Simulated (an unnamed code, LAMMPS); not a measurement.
# Liquid acetonitrile at 298 K (114 atoms) in motion, part 3 of 4

How do the atoms of liquid acetonitrile at 298 K (114 atoms) move, and what local order do they keep?

unnamed code; Kohn-Sham DFT, PBE+D4, PAW (set soft_2), plane waves.

The cell: 38 C, 19 N and 57 H. The network of contacts between molecules at the start is that of the classical potential that made the cell. The density was typed from a rule of thumb and may lie off the real one at this temperature. The Brillouin zone is sampled at Γ only, in a cell whose shortest periodic width is 12 Å.

So far, density (g/cm³): step 5 (distances and neighbours late in the run) 0.782.

## Step 6: Single point at the last frame

The last frame is solved again with fuller output, to read the electronic structure of a thermally displaced geometry.

Input file input.yaml:

```yaml
crystal:
  lattice:
    - [11.83169, 0.0, 0.0]
    - [0.0, 11.83169, 0.0]
    - [0.0, 0.0, 11.83169]
  atoms:
    - { symbol: C, position: [0.58114, 0.43881, 0.46577] }
    - { symbol: C, position: [0.67072, 0.35255, 0.46989] }
    - { symbol: "N", position: [0.7497, 0.29358, 0.47565] }
    - { symbol: H, position: [0.62218, 0.52222, 0.47008] }
    - { symbol: H, position: [0.52825, 0.43301, 0.5441] }
    - { symbol: H, position: [0.51974, 0.41927, 0.39999] }
    - { symbol: C, position: [0.48617, 0.60646, 0.90068] }
    - { symbol: C, position: [0.49713, 0.54371, 0.79764] }
    - { symbol: "N", position: [0.49438, 0.49686, 0.713] }
    - { symbol: H, position: [0.5699, 0.60716, 0.94887] }
    - { symbol: H, position: [0.41585, 0.57381, 0.94558] }
    - { symbol: H, position: [0.47386, 0.69453, 0.88043] }
    - { symbol: C, position: [0.56683, 0.2949, 0.07408] }
    - { symbol: C, position: [0.45039, 0.27293, 0.05624] }
    - { symbol: "N", position: [0.35376, 0.26536, 0.04907] }
    - { symbol: H, position: [0.59068, 0.24674, 0.15097] }
    - { symbol: H, position: [0.59625, 0.38101, 0.07231] }
    - { symbol: H, position: [0.6093, 0.24453, 0.0031] }
    - { symbol: C, position: [0.72069, 0.01094, 0.37062] }
    - { symbol: C, position: [0.59755, 0.01071, 0.35546] }
    - { symbol: "N", position: [0.5025, 0.0198, 0.34531] }
    - { symbol: H, position: [0.73777, 0.08571, 0.42036] }
    - { symbol: H, position: [0.75272, 0.02293, 0.27997] }
    - { symbol: H, position: [0.76112, 0.93476, 0.40779] }
    - { symbol: C, position: [0.98341, 0.45141, 0.47728] }
    - { symbol: C, position: [0.88274, 0.52694, 0.48174] }
    - { symbol: "N", position: [0.80564, 0.58726, 0.49313] }
    - { symbol: H, position: [0.01204, 0.42557, 0.39474] }
    - { symbol: H, position: [0.97764, 0.37822, 0.53285] }
    - { symbol: H, position: [0.04851, 0.50886, 0.51258] }
    - { symbol: C, position: [0.78271, 0.62416, 0.17191] }
    - { symbol: C, position: [0.8383, 0.51796, 0.16225] }
    - { symbol: "N", position: [0.89336, 0.43824, 0.14821] }
    - { symbol: H, position: [0.7865, 0.6553, 0.25851] }
    - { symbol: H, position: [0.69245, 0.62319, 0.14698] }
    - { symbol: H, position: [0.82368, 0.67851, 0.10695] }
    - { symbol: C, position: [0.21157, 0.63406, 0.20975] }
    - { symbol: C, position: [0.31684, 0.56928, 0.22697] }
    - { symbol: "N", position: [0.39757, 0.51109, 0.2304] }
    - { symbol: H, position: [0.22029, 0.70448, 0.14843] }
    - { symbol: H, position: [0.19091, 0.65911, 0.29758] }
    - { symbol: H, position: [0.14927, 0.57472, 0.16567] }
    - { symbol: C, position: [0.26298, 0.29603, 0.78745] }
    - { symbol: C, position: [0.2437, 0.40158, 0.85129] }
    - { symbol: "N", position: [0.21822, 0.48165, 0.90466] }
    - { symbol: H, position: [0.33347, 0.2523, 0.83137] }
    - { symbol: H, position: [0.28655, 0.31635, 0.6996] }
    - { symbol: H, position: [0.18949, 0.23713, 0.77561] }
    - { symbol: C, position: [0.0554, 0.22135, 0.07249] }
    - { symbol: C, position: [0.01928, 0.13079, 0.14796] }
    - { symbol: "N", position: [0.97701, 0.0782, 0.21664] }
    - { symbol: H, position: [0.0009, 0.23634, 0.9962] }
    - { symbol: H, position: [0.14331, 0.205, 0.04248] }
    - { symbol: H, position: [0.06515, 0.29826, 0.11914] }
    - { symbol: C, position: [0.42515, 0.72969, 0.46561] }
    - { symbol: C, position: [0.31138, 0.70094, 0.49319] }
    - { symbol: "N", position: [0.2206, 0.67994, 0.51956] }
    - { symbol: H, position: [0.4434, 0.69296, 0.38531] }
    - { symbol: H, position: [0.49416, 0.70099, 0.52037] }
    - { symbol: H, position: [0.4249, 0.82173, 0.45431] }
    - { symbol: C, position: [0.98656, 0.80796, 0.37046] }
    - { symbol: C, position: [0.96009, 0.83876, 0.48807] }
    - { symbol: "N", position: [0.93794, 0.85954, 0.58157] }
    - { symbol: H, position: [0.04046, 0.73516, 0.35626] }
    - { symbol: H, position: [0.01439, 0.88814, 0.32544] }
    - { symbol: H, position: [0.90614, 0.79091, 0.33002] }
    - { symbol: C, position: [0.14478, 0.73498, 0.77397] }
    - { symbol: C, position: [0.22484, 0.76679, 0.86393] }
    - { symbol: "N", position: [0.30318, 0.79466, 0.92045] }
    - { symbol: H, position: [0.08415, 0.81034, 0.763] }
    - { symbol: H, position: [0.08547, 0.66592, 0.79157] }
    - { symbol: H, position: [0.18776, 0.71247, 0.69804] }
    - { symbol: C, position: [0.84837, 0.95235, 0.94412] }
    - { symbol: C, position: [0.92598, 0.87027, 0.97859] }
    - { symbol: "N", position: [0.99918, 0.8111, 0.00711] }
    - { symbol: H, position: [0.85283, 0.0141, 0.01108] }
    - { symbol: H, position: [0.76222, 0.92198, 0.93348] }
    - { symbol: H, position: [0.86643, 0.99103, 0.86042] }
    [... 30 atom lines left out ...]
    - { symbol: C, position: [0.46085, 0.97239, 0.07338] }
    - { symbol: C, position: [0.57461, 0.92265, 0.08891] }
    - { symbol: "N", position: [0.65953, 0.88397, 0.12288] }
    - { symbol: H, position: [0.40111, 0.90519, 0.04696] }
    - { symbol: H, position: [0.45305, 0.03803, 0.00904] }
    - { symbol: H, position: [0.43541, 0.02112, 0.15296] }
kpoints:
  mp_grid: { grid: [1, 1, 1] }
hamiltonian:
  xc: pbe
  dispersion: d4
scf:
  occupations: { method: fixed }
output:
  forces: true
  stress: true
  populations: true
  dos:
    method: { smearing: { sigma: 0.08 } }
    de: 0.1
    projected: { site_lists: { C: [C], H: [H], "N": ["N"] } }
  eigenvalues: true
  write_density: true
  write_potential: true
  volumetric_format: npy
```

Launch:

```console
> dft run input.yaml --threads 4 --pin off --max-ram 8192MiB --backend cpu --events-out ev --progress --plain --runs-dir out
```

Numbers of over 12 decimals in the logs are rounded to 6 here.

Output:

```text
[...]
Crystal: 114 atoms, lattice volume = 1656.305 Å³
Basis set: ecut = 420 eV, 32423 PW (Γ), exchange–correlation on 160×160×160 points (8 copies of the dense FFT grid, shifted against one another)
Bands: 266, of which v1, the nominal top of the filled ones, is band 152 counted from 1 (151 counted from 0)
Symmetry: 1 space group operations
[...]
k-points: 1
[...]
SCF iter   1: F=—  HF=-17736.984693 eV  |F-HF|=—  |Δ(HF+E_count)|=         —  Δρ=3.65e-3  dr2=3.63e-1  ethr=1.77e-3  ⟨swp⟩=5.0  Hψ=912  notcnv=0  defer=108
[...]
SCF iter  10: F=-17736.987010 eV  HF=-17736.987010 eV  |F-HF|=4.12e-8  |Δ(HF+E_count)|=   3.07e-8  Δρ=1.91e-6  dr2=8.31e-8  ethr=3.29e-11  ⟨swp⟩=20.0  Hψ=2747  notcnv=0
SCF 1 converged in 10 iterations: F = -17736.987010 eV  dr2 = 8.31e-8
[...]
WARN: The input density's exchange-correlation potential varies sharply where the density is thin. Do not read a vacuum level from v_tot or v_xc, or from such a field of the output density. On a cell that repeats whose density bears no net charge and no dipole along the vacuum's axis use v_es (v_loc + v_h of the components); [...]
SCF converged after 10 iterations
Free energy (F): -17736.987010 eV
[...]
Internal energy: -17736.987010 eV  (E = F + TS)
E sigma→0 (E₀):  -17736.987010 eV
Fermi energy:    -3.586536 eV
[...]
--- Forces (eV/Å), atoms counted from 1 ---
  atom   1  C     -0.13707325    -1.12285672     1.26748924
  atom   2  C      0.06862034     0.44340277     0.08169166
  atom   3  N     -0.72350220     0.19509909    -0.12822597
  atom   4  H     -0.22543736    -0.08345370    -0.58987291
  atom   5  H      0.60491469    -0.02858888    -0.18001006
  atom   6  H      0.28325521     0.51064071    -0.67845503
  atom   7  C      2.55814698     0.38536741     0.15607212
  atom   8  C     -0.17813585     0.87624828     1.23890299
  atom   9  N      0.10395096    -1.05833411    -1.65717520
  atom  10  H     -1.17675187    -0.47631627    -0.38792479
  atom  11  H     -0.85090549    -0.32210281     0.95134756
  atom  12  H     -0.43670587     0.54462639    -0.17706450
  atom  13  C      1.41057454    -2.69134825    -0.89178521
  atom  14  C      0.17295275     1.22137268     0.38366424
[...]
atom 113  H      0.53604862    -0.03614114    -0.46358401
  atom 114  H      0.31852818    -1.19637450    -0.74091762
  max |Σ_I F_I| component: 3.07e-4 eV/Å
--- Stress (GPa, compression-positive) ---
        0.150162       0.268425      -0.393141
        0.268425      -0.265086      -0.213745
       -0.393141      -0.213744       0.287420
  P = ⅓ Tr σ = 0.0575 GPa (0.575 kbar)
--- Band table (eV) ---
[...]
--- Löwdin populations: 114 sites ---
  site symbol       q [e]
     0      C      4.4906
     1      C      3.7632
     2      N      5.2433
[...]
113      H      0.7674
  spilling = 0.016042 (of n_electrons = 304.000000)
```

It took 11 s on 4 threads of Intel Xeon 6975P-C (Granite Rapids), shared host; peak memory 1.7 GiB; 40 s of CPU time.

The program notes that the exchange-correlation potential is rough where the density is thin.

Numbers from this run:

| Item | Value |
| --- | --- |
| free energy | -17736.9870 eV |
| free energy per atom | -155.5876 eV/atom |
| SCF cycles | 10 |
| pressure | 0.0575 GPa |
| r.m.s. force component | 0.8475 eV/Å |
| longest force | 3.872 eV/Å |
| Fermi energy | -3.587 eV |
| gap (highest filled to lowest empty level) | 5.984 eV |
| spilling of the projection | 0.01604 |

Neighbours are counted within 1.34 Å (H-C), 1.85 Å (C-C), 1.62 Å (C-N), the cutoffs taken from the dynamics.

Length of the force by element and coordination:

```
element  coordination  atoms  mean length of the force (eV/Å)  spread  least  most
      C           all     38                             1.67   0.846  0.352  3.87
      C             2     19                             1.48   0.862  0.456  3.87
      C             4     19                             1.86   0.784  0.352  3.18
      H           all     57                            0.901   0.398  0.282  2.04
      N           all     19                             1.50   0.881  0.283  3.27
```

Löwdin charges by element and coordination (they lack the spilled electrons, 0.043 e an atom on average):

```
element  coordination  atoms  mean charge (e)  spread   least    most
      C           all     38           -0.122   0.359  -0.500   0.254
      C             2     19            0.236  0.0098   0.219   0.254
      C             4     19           -0.481  0.0098  -0.500  -0.466
      H           all     57            0.245  0.0118   0.215   0.263
      N           all     19           -0.232  0.0081  -0.252  -0.221
```

Density of states as counts of states in windows of 1 eV (from the Fermi level), total and the larger projections:

```
from (eV)  to (eV)  total   C p   N p   H s  N s   C s
      -14      -13    0.0   0.0   0.0   0.0  0.0   0.0
      -13      -12    2.0   0.5   0.0   0.4  0.1   1.0
      -12      -11   35.2   8.7   0.0   8.0  1.2  16.8
      -11      -10    0.8   0.2   0.0   0.2  0.0   0.4
      -10       -6    0.0   0.0   0.0   0.0  0.0   0.0
       -6       -5   22.7  13.0   0.5   4.2  0.8   3.8
       -5       -4   27.8  16.9   1.0   6.1  0.6   2.7
       -4       -3   57.6  37.5   3.5  14.8  0.2   0.3
       -3       -2    5.9   3.8   0.4   1.5  0.0   0.0
       -2       -1   44.1   8.0  25.4   1.3  8.4   0.3
       -1        0   68.3  25.1  35.0   5.9  1.6   0.1
        0        1    1.6   0.6   0.8   0.1  0.0   0.0
        1        5    0.0   0.0   0.0   0.0  0.0   0.0
```

The curve was stored every 0.100 eV, coarse against its broadening of 0.08 eV, so these counts are rough.

With fixed occupations the program's Fermi level is the highest filled level; weight inside the gap is the broadening of levels at its edges.

Between -16 and -14 eV lie 38 more states.

The levels nearest the highest filled one (over half full), pooled over k-points and spins:

```
level less the highest filled one (eV)  occupation
                                -0.263           2
                                -0.187           2
                                -0.171           2
                                -0.115           2
                               -0.0967           2
                                     0           2
                                  5.98           0
                                  6.28           0
                                  6.32           0
                                  6.41           0
                                  6.46           0
                                  6.54           0
```

Valence density in the ab plane at fractional z = 0.477, with atoms of C and N and H within 0.2 Å of it. It is the smooth field of the valence electrons, not physical close to the nuclei.

Values in e/Å³, 13 rows by 16 columns, each cell a mean:
```
0.0 0.0 0.0 0.0 0.0 0.0 0.0 0.0 0.0 0.0 0.0 0.1 0.1 0.0 0.1 0.1
0.4 0.0 0.0 0.0 0.0 0.0 0.1 0.1 0.0 0.0 0.0 0.0 0.0 0.1 0.4 1.1
0.4 0.0 0.0 0.1 0.1 0.2 0.9 0.8 0.1 0.0 0.0 0.0 0.0 0.0 0.4 1.1
0.0 0.0 0.2 0.9 1.5 1.5 1.6 1.4 0.3 0.0 0.0 0.0 0.0 0.0 0.0 0.1
0.0 0.0 0.2 1.0 1.1 0.7 0.4 0.3 0.1 0.0 0.0 0.1 0.9 0.8 0.2 0.0
0.2 0.1 0.0 0.1 0.1 0.0 0.0 0.0 0.0 0.2 0.2 0.2 1.8 2.8 1.2 0.3
1.2 0.3 0.0 0.0 0.0 0.0 0.0 0.0 0.4 1.3 0.8 0.1 0.2 0.9 1.4 1.4
0.9 0.1 0.0 0.0 0.0 0.0 0.0 0.1 0.8 1.5 1.2 0.5 0.1 0.1 0.3 1.2
0.1 0.1 0.2 0.4 0.2 0.0 0.0 0.0 0.1 0.4 1.4 2.5 1.6 0.2 0.0 0.2
0.0 0.1 1.4 2.8 1.0 0.2 0.0 0.0 0.0 0.0 0.3 1.5 2.1 0.3 0.0 0.0
0.0 0.0 0.4 0.7 0.4 0.1 0.0 0.0 0.0 0.0 0.0 0.1 0.1 0.1 0.1 0.1
0.1 0.0 0.0 0.0 0.0 0.0 0.0 0.0 0.0 0.0 0.0 0.1 0.1 0.0 0.1 0.2
0.1 0.0 0.0 0.0 0.0 0.0 0.0 0.0 0.0 0.0 0.0 0.1 0.1 0.0 0.0 0.1
```
Columns run along a (11.8 Å), rows up along b (11.8 Å). Atoms in or near the plane, at fractional coordinates: C at (0.58, 0.44), C at (0.67, 0.35), N at (0.75, 0.29), H at (0.62, 0.52), C at (0.98, 0.45), C at (0.88, 0.53), N at (0.81, 0.59), C at (0.43, 0.73), C at (0.31, 0.70), C at (0.96, 0.84).

Electrostatic potential energy in the ab plane at fractional z = 0.477, with atoms of C and N and H within 0.2 Å of it. With pseudopotentials it is smooth inside the atoms' cores, unlike the true potential.

Values in eV, 13 rows by 16 columns, each cell a mean:
```
  3   3   4   4   4   4   3   4   4   3   3   2   2   3   3   2
 -7   3   4   4   3   3  -1   0   3   4   4   3   3   3  -7 -32
 -7   3   4   4   1  -1 -15 -11   2   3   4   4   4   3  -7 -31
  3   4   3 -11 -27 -35 -39 -32  -1   3   4   4   4   4   3   2
  3   4   3 -14 -14 -15  -4  -2   1   3   4   4  -7  -9   2   3
  1   2   4   4   4   3   3   3   3  -2  -4   3 -27 -42 -28  -3
-21  -1   3   4   4   4   3   3  -5 -27 -14   3   2 -16 -33 -30
-20   2   4   4   4   4   3   2 -12 -40 -21  -8   3   3  -1 -28
  2   4   2   0   2   3   3   3   2  -3 -38 -41 -22   3   3   1
  4   4 -23 -39 -16   0   3   3   3   3   0 -21 -27   3   3   3
  4   4   0  -5  -3   2   3   3   4   4   4   3   4   4   2   2
  2   4   4   4   4   4   4   4   4   3   3   1   2   3   2   0
  2   3   4   4   4   4   4   4   4   3   3   2   2   3   3   1
```
Columns run along a (11.8 Å; values clipped at the 3rd and 97th percentile), rows up along b (11.8 Å). Atoms in or near the plane, at fractional coordinates: C at (0.58, 0.44), C at (0.67, 0.35), N at (0.75, 0.29), H at (0.62, 0.52), C at (0.98, 0.45), C at (0.88, 0.53), N at (0.81, 0.59), C at (0.43, 0.73), C at (0.31, 0.70), C at (0.96, 0.84).

Mean Löwdin charges: C -0.12, H +0.24, N -0.23 e (they miss 1.6 % of the electrons, so they add up to more than the cell's charge).

Local excerpt of 12 atoms (numbers count through the whole input) about H101, picked at random; x, y, z are measured from there.

```
atom      x      y      z  distance (Å)  bonds  Löwdin charge (e)     Fx     Fy  Fz (eV/Å)
H101   0.00   0.00   0.00          0.00      1               0.26   1.32  -0.93      -0.94
 C97  -0.58   0.61   0.62          1.04      4              -0.48  -2.47  -1.12       1.65
H102  -0.74   1.56   0.19          1.74      1               0.25  -0.37   1.06      -0.75
H100  -1.60   0.05   0.72          1.76      1               0.22   1.38   0.95      -0.13
 C98  -0.07   0.81   1.94          2.11      2               0.24  -0.06  -0.01      -0.69
 N63  -0.49  -2.51   0.70          2.65      1              -0.22   0.10   0.11      -0.24
 C62  -0.22  -2.75  -0.40          2.79      2               0.23   0.55  -0.83      -0.39
 H22  -2.85   0.17  -1.21          3.10      1               0.25   0.46   0.42       0.22
 H65   0.42  -2.17  -2.33          3.21      1               0.25   0.14  -0.98       0.41
 N99   0.26   1.16   2.99          3.22      1              -0.24   0.40  -0.07       0.89
 N81   2.45   2.18  -0.24          3.29      1              -0.24   0.89  -0.39      -0.84
 H24  -2.58  -1.62  -1.35          3.33      1               0.23  -0.65   0.34      -0.16
```

The column of bonds counts only the pairs H-C within 1.34 Å, C-C within 1.85 Å, C-N within 1.62 Å; other neighbours, such as metal atoms beside each other in a compound, aren't counted, and periodic images can show an atom twice.

(Part 3 of 4 ends here.)

[Logs are printed without paths, hosts, clocks, repeated set-up lines and the standing remarks that a program may print on its own settings, such as how far it seeks lower states.]

[Hosts, paths, dates, database ids (printed as entryN), source tags and the programs' standing remarks are cut or masked in the printed files.]
